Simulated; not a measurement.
# Phonon-limited resistivity of AlCo (Pm-3m), part 2 of 3

The plan: relax AlCo (Pm-3m), check its phonons, and, if the lattice is stable, compute its Eliashberg function and ρ(T).

DFT PBE, scalar-relativistic, plane waves, PAW; PAW set soft_1.

So far. Step 2 (Relaxing cell and atoms): The largest force is now zero by symmetry and the largest stress component 0.010 GPa, small enough for phonons. The relaxed cell has a = 2.851 Å (conventional setting).

**3. Coupling and resistivity: q 2×2×2, k 8×8×8, scattering 12×12×12**

Phonons, couplings and the Boltzmann equation in one run.

Input file input.yaml:

```yaml
crystal:
  lattice:
    - [2.8514544588, 0.0, 0.0]
    - [0.0, 2.8514544588, 0.0]
    - [0.0, 0.0, 2.8514544588]
  atoms:
    - { symbol: Al, position: [0.0, 0.0, 0.0] }
    - { symbol: Co, position: [0.5, 0.5, 0.5] }
kpoints:
  mp_grid: { grid: [8, 8, 8] }
hamiltonian:
  xc: pbe
  pseudopotentials: { kind: paw, paw: { folder: soft_1 } }
scf:
  occupations: { method: methfessel_paxton, width: 0.2 }
output:
  eigenvalues: true
phonons:
  method: dfpt
  qmesh: [2, 2, 2]
  temperatures: { t_max: 1000, t_step: 50 }
  qpath:
    path:
      - [[0.0, 0.0, 0.0], [0.0, 0.5, 0.0], [0.5, 0.5, 0.0], [0.0, 0.0, 0.0], [0.5, 0.5, 0.5], [0.0, 0.5, 0.0]]
      - [[0.5, 0.5, 0.5], [0.5, 0.5, 0.0]]
    npoints: 6
  electrical_resistivity:
    mesh: [12, 12, 12]
    temperatures: [20.0, 50.0, 80.0, 100.0, 150.0, 200.0, 273.0, 300.0, 400.0, 500.0, 600.0, 800.0]
  superconductivity: { mesh: [12, 12, 12] }
```

Run with:

```sh
dft run input.yaml --threads 16 --pin off --max-ram 92160MiB --backend cuda --events-out ev --progress --plain --runs-dir out --max-vram 78GiB
```

Numbers of over 12 decimals in the logs are rounded to 6 here.

The log of the run:

```text
[...]
Crystal: 2 atoms, lattice volume = 23.185 Å³
Basis set: ecut = 420 eV, 461 PW (Γ), exchange–correlation on 40×40×40 points (8 copies of the dense FFT grid, shifted against one another)
Bands: 14, of which v1, the nominal top of the filled ones, is band 10 counted from 1 (9 counted from 0)
Symmetry: 48 space group operations
k-points: 35 of 512
[...]
SCF iter   1: F=—  HF=-5665.078852 eV  |F-HF|=—  |Δ(HF+E_count)|=         —  Δρ=9.13e-2  dr2=1.59e0  ethr=3.10e-3  ⟨swp⟩=4.1  Hψ=2268  notcnv=0
[...]
SCF iter   2: F=—  HF=-5665.070071 eV  |F-HF|=—  |Δ(HF+E_count)|=   8.78e-3  S|Δr|=    0.00e0  Δρ=8.72e-2  dr2=1.52e0  ethr=3.10e-3  ⟨swp⟩=1.5  Hψ=793  notcnv=0
[...]
SCF iter   9: F=-5664.838346 eV  HF=-5664.838346 eV  |F-HF|=1.82e-12  |Δ(HF+E_count)|=  2.55e-11  S|Δr|=    0.00e0  Δρ=2.43e-8  dr2=4.95e-14  ethr=1.00e-12  ⟨swp⟩=5.0  Hψ=2068  notcnv=0
SCF 1 converged in 9 iterations: F = -5664.838346 eV  dr2 = 4.95e-14
[...]
SCF iter   1: F=—  HF=-5664.838346 eV  |F-HF|=—  |Δ(HF+E_count)|=         —  Δρ=2.98e-7  dr2=1.56e-11  ethr=8.86e-9  ⟨swp⟩=3.0  Hψ=3739  notcnv=0
eigensolver tolerance schedule: the retry pair's looser diagonalisation over-reported the residual by 113398.67 of it (diagonalisation noise at 0.48 of the residual, at the tolerance the schedule requests for it); recorded, not acted on — ethr = c·dr2/N_el stays at c = 1.0e-1
[...]
SCF iter   2: F=-5664.838346 eV  HF=-5664.838346 eV  |F-HF|=6.37e-12  |Δ(HF+E_count)|=  6.08e-10  S|Δr|=    0.00e0  Δρ=2.30e-7  dr2=8.20e-12  ethr=1.00e-12  ⟨swp⟩=2.9  Hψ=2331  notcnv=0
SCF 2 converged in 2 iterations: F = -5664.838346 eV  dr2 = 8.20e-12
phonons: the bands overlap, so this run is a metal and interpolates without the dipole-dipole term. If the crystal is really an insulator or semiconductor, its LO-TO splitting is missing
[...]
NSCF: frozen V_eff on 35 k-points, pencils in batches of 32, up to order 56
[...]
NSCF: frozen V_eff on 35 k-points
[...]
SCF 3 converged in 9 iterations: F = -5664.838346 eV  dr2 = 4.96e-14
[...]
SCF converged after 9 iterations
[...]
scattering by harmonic phonons alone, with no dipole-dipole term; scattering by other electrons, impurities, surfaces and spin disorder is left out, and so is spin–orbit coupling
  the resistivity is that of a variational response, whose dependence on the energy is improved iteratively
  at the Fermi level of each mesh (of a tensor a third of its trace):
           mesh   spin    states/(eV spin)  plasma energy (eV)         λ      λ_tr    ħω_log (meV)
       12×12×12                     0.3593              3.4055    0.0672    0.0723          26.261
          6×6×6                     0.4833              3.5002    0.0968    0.1491          27.498
          3×3×3                     0.2974              4.7049    0.1026    0.1168          28.521
  resistivity on the deck's mesh, µΩ·cm:
     T (K)       trace/3  mesh converged            xx            yy            zz    lowest order   relaxation time
     20.00     4.7330e-4              no     4.7330e-4     4.7330e-4     4.7330e-4       1.5522e-3         9.4000e-4
     50.00     5.9325e-2              no     5.9325e-2     5.9325e-2     5.9325e-2       1.1618e-1         7.2790e-2
     80.00     3.8906e-1              no     3.8906e-1     3.8906e-1     3.8906e-1       5.9179e-1         4.0712e-1
    100.00     7.8748e-1              no     7.8748e-1     7.8748e-1     7.8748e-1        1.0613e0         7.8290e-1
    150.00      2.1126e0              no      2.1126e0      2.1126e0      2.1126e0        2.4519e0          2.0048e0
    200.00      3.5567e0              no      3.5567e0      3.5567e0      3.5567e0        3.9433e0          3.3416e0
    273.00      5.6057e0              no      5.6057e0      5.6057e0      5.6057e0        6.2360e0          5.2497e0
    300.00      6.3381e0              no      6.3381e0      6.3381e0      6.3381e0        7.1353e0          5.9330e0
    400.00      8.9473e0              no      8.9473e0      8.9473e0      8.9473e0        1.0773e1          8.3660e0
    500.00      1.1422e1              no      1.1422e1      1.1422e1      1.1422e1        1.4858e1          1.0666e1
    600.00      1.3776e1              no      1.3776e1      1.3776e1      1.3776e1        1.9247e1          1.2850e1
    800.00      1.8124e1              no      1.8124e1      1.8124e1      1.8124e1        2.8332e1          1.6888e1
  mean free path at 20 K (of a tensor a third of its trace): 979568 nm by what each carries, 418866 by the Fermi surface alone
[...]
the resistivity times a path that all electrons share, by the Fermi surface of the deck's mesh alone (a third of the trace): 1.982e-15 Ω·m²
  not converged in the mesh (λ; λ_tr; the resistivity at 20 K by 41.91 %; the resistivity at 50 K by 41.66 %; the resistivity at 80 K by 55.02 %; the resistivity at 100 K by 57.44 %; the resistivity at 150 K by 58.76 %; the resistivity at 200 K by 58.60 %; the resistivity at 273 K by 57.99 %; the resistivity at 300 K by 57.76 %; the resistivity at 400 K by 56.81 %; the resistivity at 500 K by 56.06 %; the resistivity [...]
  vibrations of 8 cells: unjudged by the run; compare a larger repeat
  the changes of the potential over all sites missed a rigid shift's by 0.00 % (the site terms' by 0.01 %)
  between the force constants' wavevectors the phonons are obtained by Fourier interpolation alone: along a vector of fewer than three repeats the shortest translation of the supercell is 5.703 Å, and under 7.500 Å the phonon self-energy is left out by default: enlarge phonons.supercell (under dfpt, phonons.qmesh)
--- Superconductivity: potentials and phonons of a 2×2×2 supercell ---
           mesh         λ    ħω_log (meV)  μ* declared at (meV)
       12×12×12    0.0672          26.261               29.599
          6×6×6    0.0968          27.498               30.100
          3×3×3    0.1026          28.521               30.551
  λ by the species' shares of the modes' patterns: Al 0.0199, Co 0.0473
  with the Fermi level up to 48.9 meV (the hardest mode) off, states and modes as they are: density of states 0.3100 to 0.4077 /eV of one spin and cell, λ 0.0533 to 0.0806
  transition temperature on the deck's mesh (K), isotropic and anisotropic, restricted to the Fermi surface (FSR) and over the full bandwidth (FBW), and the last with the density of states resolved in a narrower window:
        μ*   McMillan   Allen–Dynes      iso. FSR      iso. FBW    aniso. FSR    aniso. FBW  narrow window
      0.08          -             -    none_found    none_found    none_found    none_found     none_found
      0.10          -             -    none_found    none_found    none_found    none_found     none_found
      0.12          -             -    none_found    none_found    none_found    none_found     none_found
      0.13          -             -    none_found    none_found    none_found    none_found     none_found
      0.14          -             -    none_found    none_found    none_found    none_found     none_found
      0.16          -             -    none_found    none_found    none_found    none_found     none_found
      0.20          -             -    none_found    none_found    none_found    none_found     none_found
  none_found: no transition down to 0.1 K
  isotope coefficients −∂ln Tc/∂ln M under μ* = 0.13, the force constants as they are, of the isotropic transitions restricted to the Fermi surface and over the full bandwidth: Al - and -, Co - and -
  not converged in the mesh (λ): between neighbouring meshes, the two finest first, λ moves by 44.08 % and 6.02 % and the anisotropic transition temperature over the full bandwidth at μ* = 0.13 by nothing (neither mesh has one) and nothing (neither mesh has one); converged means that the two finest part by at most 2.00 % and 5.00 %
  vibrations of 8 cells: unjudged by the run; compare a larger repeat
[...]
```

Wall time 10 s (1 × NVIDIA GB200 with 16 threads of Arm Neoverse V2, shared host); peak memory 1.3 GiB.

In the SCF lines HF is the Harris–Foulkes energy and dr2 the Hartree energy of the density residual, in eV; the loop may stop once dr2 is under the threshold and the program's other checks hold. Hψ counts applications of the Hamiltonian.

Numbers from this step:

| Property | Result |
| --- | --- |
| zero point energy | 0.09970 eV/cell |
| share of imaginary modes in the plain interpolation between solved wavevectors | 0 |
| highest frequency, solved or plainly interpolated | 394.3 cm⁻¹ |
| Debye temperature (second moment) | 519 K |
| resistivity at 300 K | 6.338 μΩ cm |
| coupling constant λ | 0.06718 |
| density of states at the Fermi level | 0.3593 states/eV a spin and cell |
| log mean phonon energy ħω_log | 26.26 meV |
| transport coupling constant λ_tr | 0.07234, 0.07234, 0.07234 (xx, yy, zz) |
| Drude plasma energy | 3.406, 3.406, 3.406 eV (xx, yy, zz) |
| resistivity times mean free path | 19.82, 19.82, 19.82 × 10⁻¹⁶ Ω m² (xx, yy, zz) |
| second-moment phonon energy ħω₂ | 29.60 meV |
| coupling λ by branch | 0.0169, 0.0145, 0.0208, 0.00336, 0.00449, 0.00707 (branches by rank of frequency) |

Resistivity, by row:

```csv
T (K),ρ_xx (μΩ cm),ρ_yy,ρ_zz,"ρ by Ziman's lowest order, mean","ρ by relaxation times, mean",within 2 % of the coarser mesh
20,4.73e-4,4.73e-4,4.73e-4,0.001552,9.40e-4,no
50,0.05933,0.05933,0.05933,0.1162,0.07279,no
80,0.3891,0.3891,0.3891,0.5918,0.4071,no
100,0.7875,0.7875,0.7875,1.061,0.7829,no
150,2.113,2.113,2.113,2.452,2.005,no
200,3.557,3.557,3.557,3.943,3.342,no
273,5.606,5.606,5.606,6.236,5.25,no
300,6.338,6.338,6.338,7.135,5.933,no
400,8.947,8.947,8.947,10.77,8.366,no
500,11.42,11.42,11.42,14.86,10.67,no
600,13.78,13.78,13.78,19.25,12.85,no
800,18.12,18.12,18.12,28.33,16.89,no
```

By its own test the run is not converged in the mesh. λ = 0.0672 and 6.34 μΩ cm at 300 K. The run's own test puts 58 % between its two finest meshes on the component of the resistivity at 300 K that moves most, so it is not converged. By the run's own test λ moves by 44 % between its two finest scattering meshes.

**4. Coupling and resistivity: q 3×3×3, k 9×9×9, scattering 16×16×16**

The next rung changes the q mesh, which sets the reach of the force constants and couplings; the k mesh of the density and its response; the scattering mesh, which samples the Fermi surface; the phonon self-energy between the q points, now taken in.

input.yaml, the sections that differ from step 3:

```yaml
kpoints:
  mp_grid: { grid: [9, 9, 9] }
phonons:
  method: dfpt
  qmesh: [3, 3, 3]
  temperatures: { t_max: 1000, t_step: 50 }
  qpath:
    path:
      - [[0.0, 0.0, 0.0], [0.0, 0.5, 0.0], [0.5, 0.5, 0.0], [0.0, 0.0, 0.0], [0.5, 0.5, 0.5], [0.0, 0.5, 0.0]]
      - [[0.5, 0.5, 0.5], [0.5, 0.5, 0.0]]
    npoints: 6
  electrical_resistivity:
    mesh: [16, 16, 16]
    temperatures: [20.0, 50.0, 80.0, 100.0, 150.0, 200.0, 273.0, 300.0, 400.0, 500.0, 600.0, 800.0]
  superconductivity: { mesh: [16, 16, 16] }
# crystal, hamiltonian, scf, output: as in step 3
```

The log of the run:

```text
[...]
Crystal: 2 atoms, lattice volume = 23.185 Å³
Basis set: ecut = 420 eV, 461 PW (Γ), exchange–correlation on 40×40×40 points (8 copies of the dense FFT grid, shifted against one another)
Bands: 14, of which v1, the nominal top of the filled ones, is band 10 counted from 1 (9 counted from 0)
Symmetry: 48 space group operations
k-points: 35 of 729
[...]
0.13          -             -    none_found    none_found    none_found    none_found     none_found
      0.14          -             -    none_found    none_found    none_found    none_found     none_found
      0.16          -             -    none_found    none_found    none_found    none_found     none_found
      0.20          -             -    none_found    none_found    none_found    none_found     none_found
  none_found: no transition down to 0.1 K
[...]
vibrations of 27 cells: unjudged by the run; compare a larger repeat
[...]
[key lines of the parts left out:]
SCF converged after 8 iterations
```

Run time: 13 s. Hardware: 1 × NVIDIA GB200 with 16 threads; peak memory 2 GiB.

Numbers from this step:

```
zero point energy                                 : 0.09967 eV/cell
highest frequency, solved or plainly interpolated : 410.3 cm⁻¹
resistivity at 300 K                              : 5.077 μΩ cm
coupling constant λ                               : 0.06584
density of states at the Fermi level              : 0.345 states/eV a spin and cell
log mean phonon energy ħω_log                     : 25.45 meV
transport coupling constant λ_tr                  : 0.06517, 0.06517, 0.06517 (xx, yy, zz)
Drude plasma energy                               : 3.632, 3.632, 3.632 eV (xx, yy, zz)
resistivity times mean free path                  : 18.77, 18.77, 18.77 × 10⁻¹⁶ Ω m² (xx, yy, zz)
second-moment phonon energy ħω₂                   : 29.94 meV
coupling λ by branch                              : 0.0124, 0.0128, 0.025, 0.0017, 0.00254, 0.0114 (branches by rank of frequency)
```

Phonon-limited, linearised Boltzmann equation on a 16x16x16 mesh. Resistivity, along x against temperature:

```csv
temperature (K),"resistivity, along x (μΩ cm)"
20,6.4e-4
50,0.0537
80,0.315
100,0.624
150,1.66
200,2.82
273,4.48
300,5.08
400,7.20
500,9.20
600,11.1
800,14.6
```

By its own test the run is not converged in the mesh. λ = 0.0658 and 5.08 μΩ cm at 300 K, against 0.0672 and 6.34 in the run with q 2×2×2, k 8×8×8, scattering 12×12×12 (-2.0 % and -19.9 %). The run's own test puts 60 % between its two finest meshes on the component of the resistivity at 300 K that moves most, more than that change.

**5. Coupling and resistivity: q 4×4×4, k 12×12×12, scattering 20×20×20**

The next rung changes the q mesh, which sets the reach of the force constants and couplings; the k mesh of the density and its response; the scattering mesh, which samples the Fermi surface.

input.yaml, the sections that differ from step 4:

```yaml
kpoints:
  mp_grid: { grid: [12, 12, 12] }
phonons:
  method: dfpt
  qmesh: [4, 4, 4]
  temperatures: { t_max: 1000, t_step: 50 }
  qpath:
    path:
      - [[0.0, 0.0, 0.0], [0.0, 0.5, 0.0], [0.5, 0.5, 0.0], [0.0, 0.0, 0.0], [0.5, 0.5, 0.5], [0.0, 0.5, 0.0]]
      - [[0.5, 0.5, 0.5], [0.5, 0.5, 0.0]]
    npoints: 6
  electrical_resistivity:
    mesh: [20, 20, 20]
    temperatures: [20.0, 50.0, 80.0, 100.0, 150.0, 200.0, 273.0, 300.0, 400.0, 500.0, 600.0, 800.0]
  superconductivity: { mesh: [20, 20, 20] }
# crystal, hamiltonian, scf, output: as in step 4
```

The log of the run:

```text
[...]
Crystal: 2 atoms, lattice volume = 23.185 Å³
Basis set: ecut = 420 eV, 461 PW (Γ), exchange–correlation on 40×40×40 points (8 copies of the dense FFT grid, shifted against one another)
Bands: 14, of which v1, the nominal top of the filled ones, is band 10 counted from 1 (9 counted from 0)
Symmetry: 48 space group operations
k-points: 84 of 1728
[...]
0.13          -             -    none_found    none_found    none_found    none_found     none_found
      0.14          -             -    none_found    none_found    none_found    none_found     none_found
      0.16          -             -    none_found    none_found    none_found    none_found     none_found
      0.20          -             -    none_found    none_found    none_found    none_found     none_found
  none_found: no transition down to 0.1 K
[...]
vibrations of 64 cells: unjudged by the run; compare a larger repeat
[...]
[key lines of the parts left out:]
SCF converged after 9 iterations
```

Elapsed: 24 s, on 1 × NVIDIA GB200 with 16 threads; peak memory 3.1 GiB; 2.8 min of CPU time.

Numbers from this step:

| Property | Result |
| --- | --- |
| zero point energy | 0.09957 eV/cell |
| highest frequency, solved or plainly interpolated | 399.2 cm⁻¹ |
| resistivity at 300 K | 4.634 μΩ cm |
| coupling constant λ | 0.06513 |
| density of states at the Fermi level | 0.3424 states/eV a spin and cell |
| log mean phonon energy ħω_log | 24.83 meV |
| transport coupling constant λ_tr | 0.06253, 0.06253, 0.06253 (xx, yy, zz) |
| Drude plasma energy | 3.733, 3.733, 3.733 eV (xx, yy, zz) |
| resistivity times mean free path | 18.28, 18.28, 18.28 × 10⁻¹⁶ Ω m² (xx, yy, zz) |
| second-moment phonon energy ħω₂ | 29.65 meV |
| coupling λ by branch | 0.0132, 0.0124, 0.0243, 0.00168, 0.00261, 0.0109 (branches by rank of frequency) |

By its own test the run is not converged in the mesh. λ = 0.0651 and 4.63 μΩ cm at 300 K, against 0.0658 and 5.08 in the run with q 3×3×3, k 9×9×9, scattering 16×16×16 (-1.1 % and -8.7 %). The run's own test puts 53 % between its two finest meshes on the component of the resistivity at 300 K that moves most, more than that change.

[end of part 2 of 3]

[Logs are printed without paths, hosts, clocks, repeated set-up lines and the standing remarks that a program may print on its own settings, such as how far it seeks lower states.]

[Hosts, paths, dates, database ids (printed as entryN), source tags and the programs' standing remarks are cut or masked in the printed files.]
